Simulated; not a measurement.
# 3-layer 1T-MgBr2 (AA) in a perpendicular field

Aim: how the 3-layer 1T-MgBr2 (AA) screens a field along its normal, and what the field does to its bands. A positive field points along +c.

Main program and level: unnamed code; plane-wave DFT, PBE-D3(BJ), built-in PAW.

## (1) Set-up

The cell holds 9 atoms: 6 Br and 3 Mg. Its edges and angles: a = 3.880 Å, b = 3.880 Å, c = 58.629 Å, α = 90.0°, β = 90.0°, γ = 120.0°. Regions: layer 1: 1T-MgBr2, 3 atoms (2 Br and 1 Mg); layer 2: 1T-MgBr2, 3 atoms (2 Br and 1 Mg); layer 3: 1T-MgBr2, 3 atoms (2 Br and 1 Mg). Vacuum lies along c.

Coordinates:

```cif
data_structure
_symmetry_space_group_name_H-M 'P 1'
_symmetry_Int_Tables_number 1
_cell_length_a 3.8800
_cell_length_b 3.8800
_cell_length_c 58.6286
_cell_angle_alpha 90.000
_cell_angle_beta 90.000
_cell_angle_gamma 120.000
_cell_volume 764.37
loop_
_atom_site_label
_atom_site_type_symbol
_atom_site_fract_x
_atom_site_fract_y
_atom_site_fract_z
_atom_site_occupancy
Br1 Br 0.66667 0.33333 0.38207 1
Mg2 Mg 0.00000 0.00000 0.40318 1
Br3 Br 0.33333 0.66667 0.42430 1
Br4 Br 0.66667 0.33333 0.47888 1
Mg5 Mg 0.00000 0.00000 0.50000 1
Br6 Br 0.33333 0.66667 0.52112 1
Br7 Br 0.66667 0.33333 0.57570 1
Mg8 Mg 0.00000 0.00000 0.59682 1
Br9 Br 0.33333 0.66667 0.61793 1
```

## (2) Relaxing the slab

The starting cell is a guess, so the in-plane lattice and the atoms are relaxed first, with the slab cut off from its images along the normal.

input.yaml

```yaml
crystal:
  lattice:
    - [3.88, 0.0, 0.0]
    - [-1.94, 3.3601785667, 0.0]
    - [0.0, 0.0, 58.6286370867]
  atoms:
    - { symbol: Br, position: [0.6666666667, 0.3333333333, 0.3820658489] }
    - { symbol: Mg, position: [0.0, 0.0, 0.4031836208] }
    - { symbol: Br, position: [0.3333333333, 0.6666666667, 0.4243013926] }
    - { symbol: Br, position: [0.6666666667, 0.3333333333, 0.4788822282] }
    - { symbol: Mg, position: [0.0, 0.0, 0.5] }
    - { symbol: Br, position: [0.3333333333, 0.6666666667, 0.5211177718] }
    - { symbol: Br, position: [0.6666666667, 0.3333333333, 0.5756986074] }
    - { symbol: Mg, position: [0.0, 0.0, 0.5968163792] }
    - { symbol: Br, position: [0.3333333333, 0.6666666667, 0.6179341511] }
  periodic: [true, true, false]
kpoints:
  mp_grid: { grid: [12, 12, 1] }
hamiltonian:
  xc: pbe
  dispersion: d3bj
scf:
  occupations: { method: fermi_dirac, width: 0.05 }
  convergence: { dr2_threshold: 1.0e-09 }
relax:
  f_tol: 0.004
  max_steps: 90
  cell: {}
output:
  write_potential: true
  write_density: true
  volumetric_format: npy
```

Launch:

```bash
$ dft run input.yaml --threads 4 --pin off --max-ram 8192MiB --backend cpu --events-out ev --progress --plain --runs-dir out
```

Numbers of over 12 decimals in the logs are rounded to 6 here.

The program printed:

```text
Warning: relax.cell: scf.convergence.dr2_threshold = 1e-9 eV is looser than the 1.58505414948e-10 eV advised for a relaxation that steers and ends on the stress (1e-10 eV for each atom of the cell: 9, times the square of relax.cell.stress_2d_tol = 0.05 N/m over 23.8 Å (the atoms' height at the walk's start and 5 Å past either face), 2.098e-2 GPa, over a crystal's default 0.05). What an SCF threshold leaves in a stress goes as its square root, and in the free energy as the threshold itself, and one threshold admits the most on a small cell: [figures from the program's tests cut] Set scf.convergence.dr2_threshold to 1.58505414948e-10 eV or tighter. [rest of the remark cut]
Engine: dft, x86_64-unknown-linux-gnu
Pseudopotentials: kind: paw
Pseudopotential: Br, paw, valence charge 7, recommended cutoff 420 eV (normal), Br.paw
Pseudopotential: Mg, paw, valence charge 10, recommended cutoff 420 eV (normal), Mg.paw
Functional definition: PBE
  parameter kappa = 0.804
  parameter beta = 0.066725
  exchange = pbe_x(kappa = kappa, mu = beta*pi^2/3)
  correlation = pbe_c(beta = beta)
Crystal: 9 atoms, lattice volume = 764.370 Å³
Basis set: ecut = 420 eV, 15099 PW (Γ), exchange–correlation on 54×54×800 points (8 copies of the dense FFT grid, shifted against one another)
Bands: 45, of which v1, the nominal top of the filled ones, is band 36 counted from 1 (35 counted from 0)
Symmetry: 12 space group operations
Space group: P-3m1 (ITA 164), of the structure as read, at distance tolerance 9.1e-5 Å
k-points: 19 of 144
Non-local potential: Br, projectors of the file, l = 0: 2, l = 1: 2, l = 2: 2
Non-local potential: Mg, projectors of the file, l = 0: 3, l = 1: 2, l = 2: 1
PAW form: soft (Blöchl's): semilocal exchange-correlation on the pseudo side does not see the compensation charge
PAW one-centre angular grid: Br, 110 points (default); XC on 64 Gauss nodes
PAW one-centre angular grid: Mg, 110 points (default); XC on 64 Gauss nodes
Initial density: superposition of atomic densities (neutral atoms: chi_scale 0, normalization atom), corrected by the library's trained network
Initial wavefunctions: pseudopotential atomic-orbital guess
Functional: x = pbe(κ = 0.804, μ = 0.219515), c = pbe(β = 0.066725)
SCF iter   1: F=—  HF=-22484.804102 eV  |F-HF|=—  |Δ(HF+E_count)|=         —  Δρ=3.09e-4  dr2=1.39e-3  ethr=1.77e-3  ⟨swp⟩=20.5  Hψ=6959  notcnv=0  defer=4
preconditioner: auto → Resta (q_TF=auto, 1.840 Å⁻¹)  ε∞=1.6  [insulator: Δε(μ)=4.451 eV  Ē_g=11.798 eV  σ=0.050 eV  W_gap=1.00  n_scr=34 (ndim 8)  ℏωp=9.3 eV  f_vac=0.701  D(μ)=0.00/eV (n_scr^D=0)  ε∞_Penn≈1.6  vacuum switching on, ρ_ref=1.0e-2 e/Å³]
SCF iter   2: F=—  HF=-22484.808145 eV  |F-HF|=—  |Δ(HF+E_count)|=   4.04e-3  Δρ=1.81e-4  dr2=3.09e-4  ethr=1.94e-6  ⟨swp⟩=4.2  Hψ=2815  notcnv=0  defer=51
SCF iter   3: F=—  HF=-22484.808325 eV  |F-HF|=—  |Δ(HF+E_count)|=   1.80e-4  Δρ=7.74e-5  dr2=4.57e-5  ethr=4.29e-7  ⟨swp⟩=2.3  Hψ=1321  notcnv=0  defer=51
SCF iter   4: F=—  HF=-22484.808465 eV  |F-HF|=—  |Δ(HF+E_count)|=   1.40e-4  Δρ=2.06e-5  dr2=8.21e-6  ethr=6.34e-8  ⟨swp⟩=2.8  Hψ=1515  notcnv=0  defer=51
SCF iter   5: F=—  HF=-22484.808466 eV  |F-HF|=—  |Δ(HF+E_count)|=   1.44e-6  Δρ=8.08e-6  dr2=6.79e-7  ethr=1.14e-8  ⟨swp⟩=2.9  Hψ=1556  notcnv=0  defer=51
SCF iter   6: F=—  HF=-22484.808420 eV  |F-HF|=—  |Δ(HF+E_count)|=   4.63e-5  Δρ=2.60e-6  dr2=6.62e-8  ethr=9.42e-10  ⟨swp⟩=2.8  Hψ=1463  notcnv=0  defer=52
SCF iter   7: F=—  HF=-22484.808420 eV  |F-HF|=—  |Δ(HF+E_count)|=   6.49e-8  Δρ=5.76e-7  dr2=3.93e-9  ethr=9.20e-11  ⟨swp⟩=2.8  Hψ=1562  notcnv=0  defer=52
SCF iter   8: F=-22484.808420 eV  HF=-22484.808420 eV  |F-HF|=8.73e-10  |Δ(HF+E_count)|=   8.67e-9  Δρ=1.55e-7  dr2=2.18e-10  ethr=1.39e-12  ⟨swp⟩=11.6  Hψ=6588  notcnv=0
SCF 1 converged in 8 iterations: F = -22484.808420 eV  dr2 = 2.18e-10
  greatest PAW one-centre occupation: 1.000 electrons in one spin orbital (limit 2), on the Mg atom at site 4 (counted from 0), in its partial waves of l = 0
relax step   1: F+E_penalty+E_count = -22484.80841987 eV  Δ(F+E_penalty+E_count) = +0.000e0 eV  max|allowed force component| = 1.805e0 eV/Å  Δτ_max = 0.0000 Å  P = +9.649 N/m  Ω = 764.370 Å³  fix = [c, alpha, beta]  reactions: c +0.000 N/m  (8 SCF iters, accepted)
Crystal: 9 atoms, lattice volume = 767.244 Å³
Basis set: ecut = 420 eV, 15147 PW (Γ), exchange–correlation on 54×54×800 points (8 copies of the dense FFT grid, shifted against one another)
Initial density: handed on by an earlier stage of this run
Initial wavefunctions: those handed on with the density
iter 1 solved again at ethr=2.57e-4 eV; its pass at ethr=3.10e-3 eV (dr2=1.85e-1 eV) is discarded
SCF iter   1: F=—  HF=-22485.974902 eV  |F-HF|=—  |Δ(HF+E_count)|=         —  Δρ=3.29e-3  dr2=1.61e-1  ethr=2.57e-4  ⟨swp⟩=3.7  Hψ=6121  notcnv=0
preconditioner: auto → Resta (q_TF=auto, 1.839 Å⁻¹)  ε∞=1.7  [insulator: Δε(μ)=4.227 eV  Ē_g=11.464 eV  σ=0.050 eV  W_gap=1.00  n_scr=34 (ndim 8)  ℏωp=9.3 eV  f_vac=0.695  D(μ)=0.00/eV (n_scr^D=0)  ε∞_Penn≈1.7  vacuum switching on, ρ_ref=9.5e-3 e/Å³]
SCF iter   2: F=—  HF=-22485.934187 eV  |F-HF|=—  |Δ(HF+E_count)|=   4.07e-2  Δρ=1.45e-3  dr2=1.31e-2  ethr=2.23e-4  ⟨swp⟩=3.9  Hψ=1648  notcnv=0  defer=3
SCF iter   3: F=—  HF=-22485.932564 eV  |F-HF|=—  |Δ(HF+E_count)|=   1.62e-3  Δρ=5.98e-4  dr2=2.43e-3  ethr=1.82e-5  ⟨swp⟩=2.3  Hψ=1383  notcnv=0  defer=3
SCF iter   4: F=—  HF=-22485.932843 eV  |F-HF|=—  |Δ(HF+E_count)|=   2.78e-4  Δρ=1.10e-4  dr2=2.01e-4  ethr=3.37e-6  ⟨swp⟩=2.2  Hψ=1380  notcnv=0  defer=3
SCF iter   5: F=—  HF=-22485.932822 eV  |F-HF|=—  |Δ(HF+E_count)|=   2.12e-5  Δρ=4.84e-5  dr2=3.34e-5  ethr=2.79e-7  ⟨swp⟩=3.0  Hψ=1481  notcnv=0  defer=3
SCF iter   6: F=—  HF=-22485.932844 eV  |F-HF|=—  |Δ(HF+E_count)|=   2.21e-5  Δρ=1.47e-5  dr2=3.79e-6  ethr=4.64e-8  ⟨swp⟩=2.4  Hψ=1342  notcnv=0  defer=3
SCF iter   7: F=—  HF=-22485.932795 eV  |F-HF|=—  |Δ(HF+E_count)|=   4.87e-5  Δρ=3.44e-6  dr2=2.31e-7  ethr=5.26e-9  ⟨swp⟩=2.9  Hψ=1541  notcnv=0  defer=3
SCF iter   8: F=—  HF=-22485.932795 eV  |F-HF|=—  |Δ(HF+E_count)|=   2.69e-8  Δρ=1.02e-6  dr2=1.36e-8  ethr=3.20e-10  ⟨swp⟩=3.3  Hψ=1707  notcnv=0  defer=3
SCF iter   9: F=-22485.932795 eV  HF=-22485.932795 eV  |F-HF|=5.13e-10  |Δ(HF+E_count)|=   5.07e-9  Δρ=2.77e-7  dr2=4.25e-10  ethr=1.39e-12  ⟨swp⟩=9.4  Hψ=7085  notcnv=0
SCF 2 converged in 9 iterations: F = -22485.932795 eV  dr2 = 4.25e-10
[...]
SCF iter   9: F=-22486.024345 eV  HF=-22486.024345 eV  |F-HF|=1.13e-10  |Δ(HF+E_count)|=  2.62e-10  Δρ=1.17e-7  dr2=1.65e-10  ethr=1.39e-12  ⟨swp⟩=10.9  Hψ=6260  notcnv=0
SCF 3 converged in 9 iterations: F = -22486.024345 eV  dr2 = 1.65e-10
relax step   3: F+E_penalty+E_count = -22486.02434508 eV  Δ(F+E_penalty+E_count) = -9.155e-2 eV  max|allowed force component| = 1.651e-1 eV/Å  Δτ_max = 0.2000 Å  P = -0.780 N/m  Ω = 764.031 Å³  energy of the carried Pulay correction = +7.235e-6 eV  fix = [c, alpha, beta]  reactions: c -0.000 N/m  (9 SCF iters, accepted)
[...]
relax step   4: F+E_penalty+E_count = -22486.07974596 eV  Δ(F+E_penalty+E_count) = -5.540e-2 eV  max|allowed force component| = 1.565e-1 eV/Å  Δτ_max = 0.1946 Å  P = -0.785 N/m  Ω = 755.174 Å³  energy of the carried Pulay correction = +1.972e-4 eV  fix = [c, alpha, beta]  reactions: c -0.000 N/m  (9 SCF iters, accepted)
[...]
relax step   5: F+E_penalty+E_count = -22486.10671415 eV  Δ(F+E_penalty+E_count) = -2.697e-2 eV  max|allowed force component| = 3.554e-2 eV/Å  Δτ_max = 0.1563 Å  P = +0.063 N/m  Ω = 744.154 Å³  energy of the carried Pulay correction = +4.367e-4 eV  fix = [c, alpha, beta]  reactions: c +0.000 N/m  (9 SCF iters, accepted)
[...]
relax step   6: F+E_penalty+E_count = -22486.11232619 eV  Δ(F+E_penalty+E_count) = -5.612e-3 eV  max|allowed force component| = 1.562e-2 eV/Å  Δτ_max = 0.1058 Å  P = +0.226 N/m  Ω = 739.505 Å³  energy of the carried Pulay correction = +5.388e-4 eV  fix = [c, alpha, beta]  reactions: c +0.000 N/m  (8 SCF iters, accepted)
[...]
relax step   7: F+E_penalty+E_count = -22486.11319094 eV  Δ(F+E_penalty+E_count) = -8.647e-4 eV  max|allowed force component| = 1.121e-2 eV/Å  Δτ_max = 0.0371 Å  P = +0.097 N/m  Ω = 740.556 Å³  energy of the carried Pulay correction = +5.157e-4 eV  fix = [c, alpha, beta]  reactions: c +0.000 N/m  (8 SCF iters, accepted)
[...]
relax step   8: F+E_penalty+E_count = -22486.11326997 eV  Δ(F+E_penalty+E_count) = -7.903e-5 eV  max|allowed force component| = 1.552e-3 eV/Å  Δτ_max = 0.0120 Å  P = +0.005 N/m  Ω = 741.171 Å³  energy of the carried Pulay correction = +5.022e-4 eV  fix = [c, alpha, beta]  reactions: c +0.000 N/m  (7 SCF iters, accepted)
Initial wavefunctions: pseudopotential atomic-orbital guess (no wavefunctions were taken with the density)
iter 1 solved again at ethr=3.16e-6 eV; its pass at ethr=3.10e-3 eV (dr2=2.28e-3 eV) is discarded
SCF iter   1: F=—  HF=-22486.112760 eV  |F-HF|=—  |Δ(HF+E_count)|=         —  Δρ=8.84e-6  dr2=1.02e-7  ethr=3.16e-6  ⟨swp⟩=4.1  Hψ=9258  notcnv=0
eigensolver tolerance schedule: the retry pair's looser diagonalisation over-reported the residual by 22346.28 of it (diagonalisation noise at an unbounded share of the residual, at the tolerance the schedule requests for it); recorded, not acted on — ethr = c·dr2/N_el stays at c = 1.0e-1
preconditioner: auto → Resta (q_TF=auto, 1.850 Å⁻¹)  ε∞=1.7  [insulator: Δε(μ)=4.619 eV  Ē_g=11.361 eV  σ=0.050 eV  W_gap=1.00  n_scr=34 (ndim 8)  ℏωp=9.4 eV  f_vac=0.672  D(μ)=0.00/eV (n_scr^D=0)  ε∞_Penn≈1.7  vacuum switching on, ρ_ref=9.4e-3 e/Å³]
SCF iter   2: F=—  HF=-22486.112760 eV  |F-HF|=—  |Δ(HF+E_count)|=   9.22e-8  Δρ=5.24e-6  dr2=3.08e-8  ethr=1.42e-10  ⟨swp⟩=6.2  Hψ=3524  notcnv=0
SCF iter   3: F=—  HF=-22486.112760 eV  |F-HF|=—  |Δ(HF+E_count)|=   1.11e-7  Δρ=2.13e-6  dr2=4.84e-9  ethr=4.27e-11  ⟨swp⟩=2.0  Hψ=1467  notcnv=0
SCF iter   4: F=-22486.112761 eV  HF=-22486.112761 eV  |F-HF|=5.09e-11  |Δ(HF+E_count)|=   2.50e-8  Δρ=1.47e-7  dr2=2.47e-10  ethr=1.39e-12  ⟨swp⟩=16.8  Hψ=7572  notcnv=0
SCF 9 converged in 4 iterations: F = -22486.112761 eV  dr2 = 2.47e-10
relax step   9: F+E_penalty+E_count = -22486.11276052 eV  Δ(F+E_penalty+E_count) = +5.095e-4 eV  max|allowed force component| = 1.499e-3 eV/Å  Δτ_max = 0.0000 Å  P = +0.007 N/m  Ω = 741.171 Å³  fix = [c, alpha, beta]  reactions: c +0.000 N/m  stress off target by 6.70e-3 N/m on what of the cell is left free  SCF on the basis re-selected at this cell (its energy is not comparable with the rows above)  (4 SCF iters)
basis re-selected at this cell: Δ(F+E_penalty+E_count) = +5.095e-4 eV, ΔP = +0.002 N/m vs the last step (what re-selecting the basis moved, of the pressure what is left beyond the Pulay correction that the steps carried, after the strain that the cell walked since its last selection, with what the two solves' SCF thresholds leave and, on support functions, any second-order correction that the steps lacked; it is no m [...]
SCF converged after 4 iterations
Free energy (F): -22486.112761 eV
Harris-Foulkes:  -22486.112761 eV  (|F-HF|=5.09e-11)
Internal energy: -22486.112761 eV  (E = F + TS)
E sigma→0 (E₀):  -22486.112761 eV
Fermi energy:    -4.928755 eV
--- Per-component energies (eV) ---
  E_band       = -1919.007692
  E_kinetic    = 1032.775251
  E_local      = -324544.650406  (includes V_loc(G=0)·N_el)
  E_nonlocal   = 708.460271
  E_hartree    = 160889.192958
  E_xc         = -1676.820878
  E_vxc        = -737.331354  (∫ρ·V_xc dr)
  E_paw        = -14358.592947  (= ΣΔE_a)
  E_vpaw       = -156.650975  (= ΣTr[D̂ρ^β])
  E_aug_tail   = -0.000021  (compensation charges beyond the density's cutoff)
  E_ewald      = 155465.668883
  E_disp       = -2.145873  (pairwise vdW)
  E_smearing   = -0.000000  (= −TS)
  E_closure    = -0.000000  (closes the sum)
  Σ components = -22486.112761   (vs F -22486.112761, Δ=0.00e0)
--- Forces (eV/Å), atoms counted from 1 ---
  atom   1  Br     0.00000000    -0.00000000     0.00023388
  atom   2  Mg    -0.00000000    -0.00000000     0.00079399
  atom   3  Br     0.00000000     0.00000000    -0.00120095
  atom   4  Br    -0.00000000    -0.00000000     0.00149915
  atom   5  Mg     0.00000000     0.00000000     0.00000000
  atom   6  Br     0.00000000     0.00000000    -0.00149915
  atom   7  Br     0.00000000    -0.00000000     0.00120095
  atom   8  Mg     0.00000000     0.00000000    -0.00079399
  atom   9  Br     0.00000000     0.00000000    -0.00023388
  max |Σ_I F_I| component: 3.70e-17 eV/Å
--- 2D stress c σ (N/m, compression-positive) ---
        0.006699       0.000000       0.000000
        0.000000       0.006699      -0.000000
        0.000000      -0.000000       0.000000
  P = ½ c Tr σ = 0.0067 N/m
--- Band table (eV; the first three rows and the last of 19) ---
  k-point 0: bands = [... 32 lower, -7.3408, -7.3408, -7.3217, -7.3217, -2.7031, -2.3596, -1.8882 (-1.8882°), -1.2411 (-1.2411°), ... 5 higher]
  k-point 1: bands = [... 32 lower, -7.4093, -7.3624, -7.3383, -7.3338, -2.3946, -2.0948, -1.6648 (-1.6648°), -0.9529 (-0.9529°), ... 5 higher]
  k-point 2: bands = [... 32 lower, -7.4921, -7.4342, -7.3995, -7.3788, -1.7287, -1.5444 (-1.5444°), -1.2623 (-1.2623°), -0.4454 (-0.4454°), ... 5 higher]
  k-point 18: bands = [... 32 lower, -8.0035, -8.0035, -7.8093, -7.8093, -1.2554, -0.9728, -0.6741, 0.3716, ... 5 higher]
  ° read free of the cell's end (the report's vacuum.weakly_bound_levels)
--- Relaxed structure (8 steps of the walk, 8 accepted, 1 SCFs on fresh bases) ---
  F+E_penalty+E_count = -22486.11276052 eV   max|allowed force component| = 1.499e-3 eV/Å   (the final SCF, on the basis selected at the relaxed cell)
  cell:  # Å, volume = 741.1707 Å³
    - [3.820664, 0.0, 0]
    - [-1.910332, 3.308792, 0]
    - [0, 0, 58.6286370867]
  atoms:
    - { symbol: Br, position: [0.666667, 0.333333, 0.366845] }
    - { symbol: Mg, position: [0, 0, 0.392719] }
    - { symbol: Br, position: [0.333333, 0.666667, 0.418519] }
    - { symbol: Br, position: [0.666667, 0.333333, 0.474218] }
    - { symbol: Mg, position: [0, 0, 0.5] }
    - { symbol: Br, position: [0.333333, 0.666667, 0.525782] }
    - { symbol: Br, position: [0.666667, 0.333333, 0.581481] }
    - { symbol: Mg, position: [0, 0, 0.607281] }
    - { symbol: Br, position: [0.333333, 0.666667, 0.633155] }
```

The job ended after 4 min (4 threads of Intel Xeon at 2.50GHz (Skylake/Cascade Lake), shared host; peak memory 1.5 GiB).

Step by step:

```tsv
step	energy less that of the first step (eV)	largest force component (eV/Å)	volume (Å³)
1	0.0000	1.8054	764.37
2	-1.1244	0.3546	767.24
3	-1.2159	0.1651	764.03
4	-1.2713	0.1565	755.17
5	-1.2983	0.0355	744.15
6	-1.3039	0.0156	739.50
7	-1.3048	0.0112	740.56
8	-1.3049	0.0016	741.17
9*	-1.3043	0.0015	741.17
```

Relaxation steps marked * repeat the geometry before them on a plane-wave basis chosen anew for their cell, so energy and pressure can jump there.

The run keeps the 12 symmetry operations that it works with, so distortions that break them were not tested.

```tsv
cell as run	before	after	change
a (Å)	3.880	3.821	-1.5 %
b (Å)	3.880	3.821	-1.5 %
```

The atoms that moved most (Å, along periodic axes as changes of fractional coordinates times the final cell, across vacuum about the mean position):

```tsv
atom	dx	dy	dz	length
Br9	0.000	0.000	0.892	0.892
Br1	0.000	0.000	-0.892	0.892
Mg8	0.000	0.000	0.614	0.614
Mg2	0.000	0.000	-0.614	0.614
Br7	0.000	0.000	0.339	0.339
Br3	0.000	0.000	-0.339	0.339
Br6	0.000	0.000	0.273	0.273
Br4	0.000	0.000	-0.273	0.273
```

Numbers from this step:

| Property | Result |
| --- | --- |
| gap on the k-mesh | 4.619 eV |

The lattice constant a goes from 3.880 to 3.821 Å.

[end of part 1 of 2]

[Logs are printed without paths, hosts, clocks, repeated set-up lines and the standing remarks that a program may print on its own settings, such as how far it seeks lower states.]

[Hosts, paths, dates, database ids (printed as entryN), source tags and the programs' standing remarks are cut or masked in the printed files.]

[Maps of the electrostatic potential energy from the program leave out the sawtooth potential of an applied field or a dipole correction, so their vacuum need not be flat; planar profiles and work functions include it.]
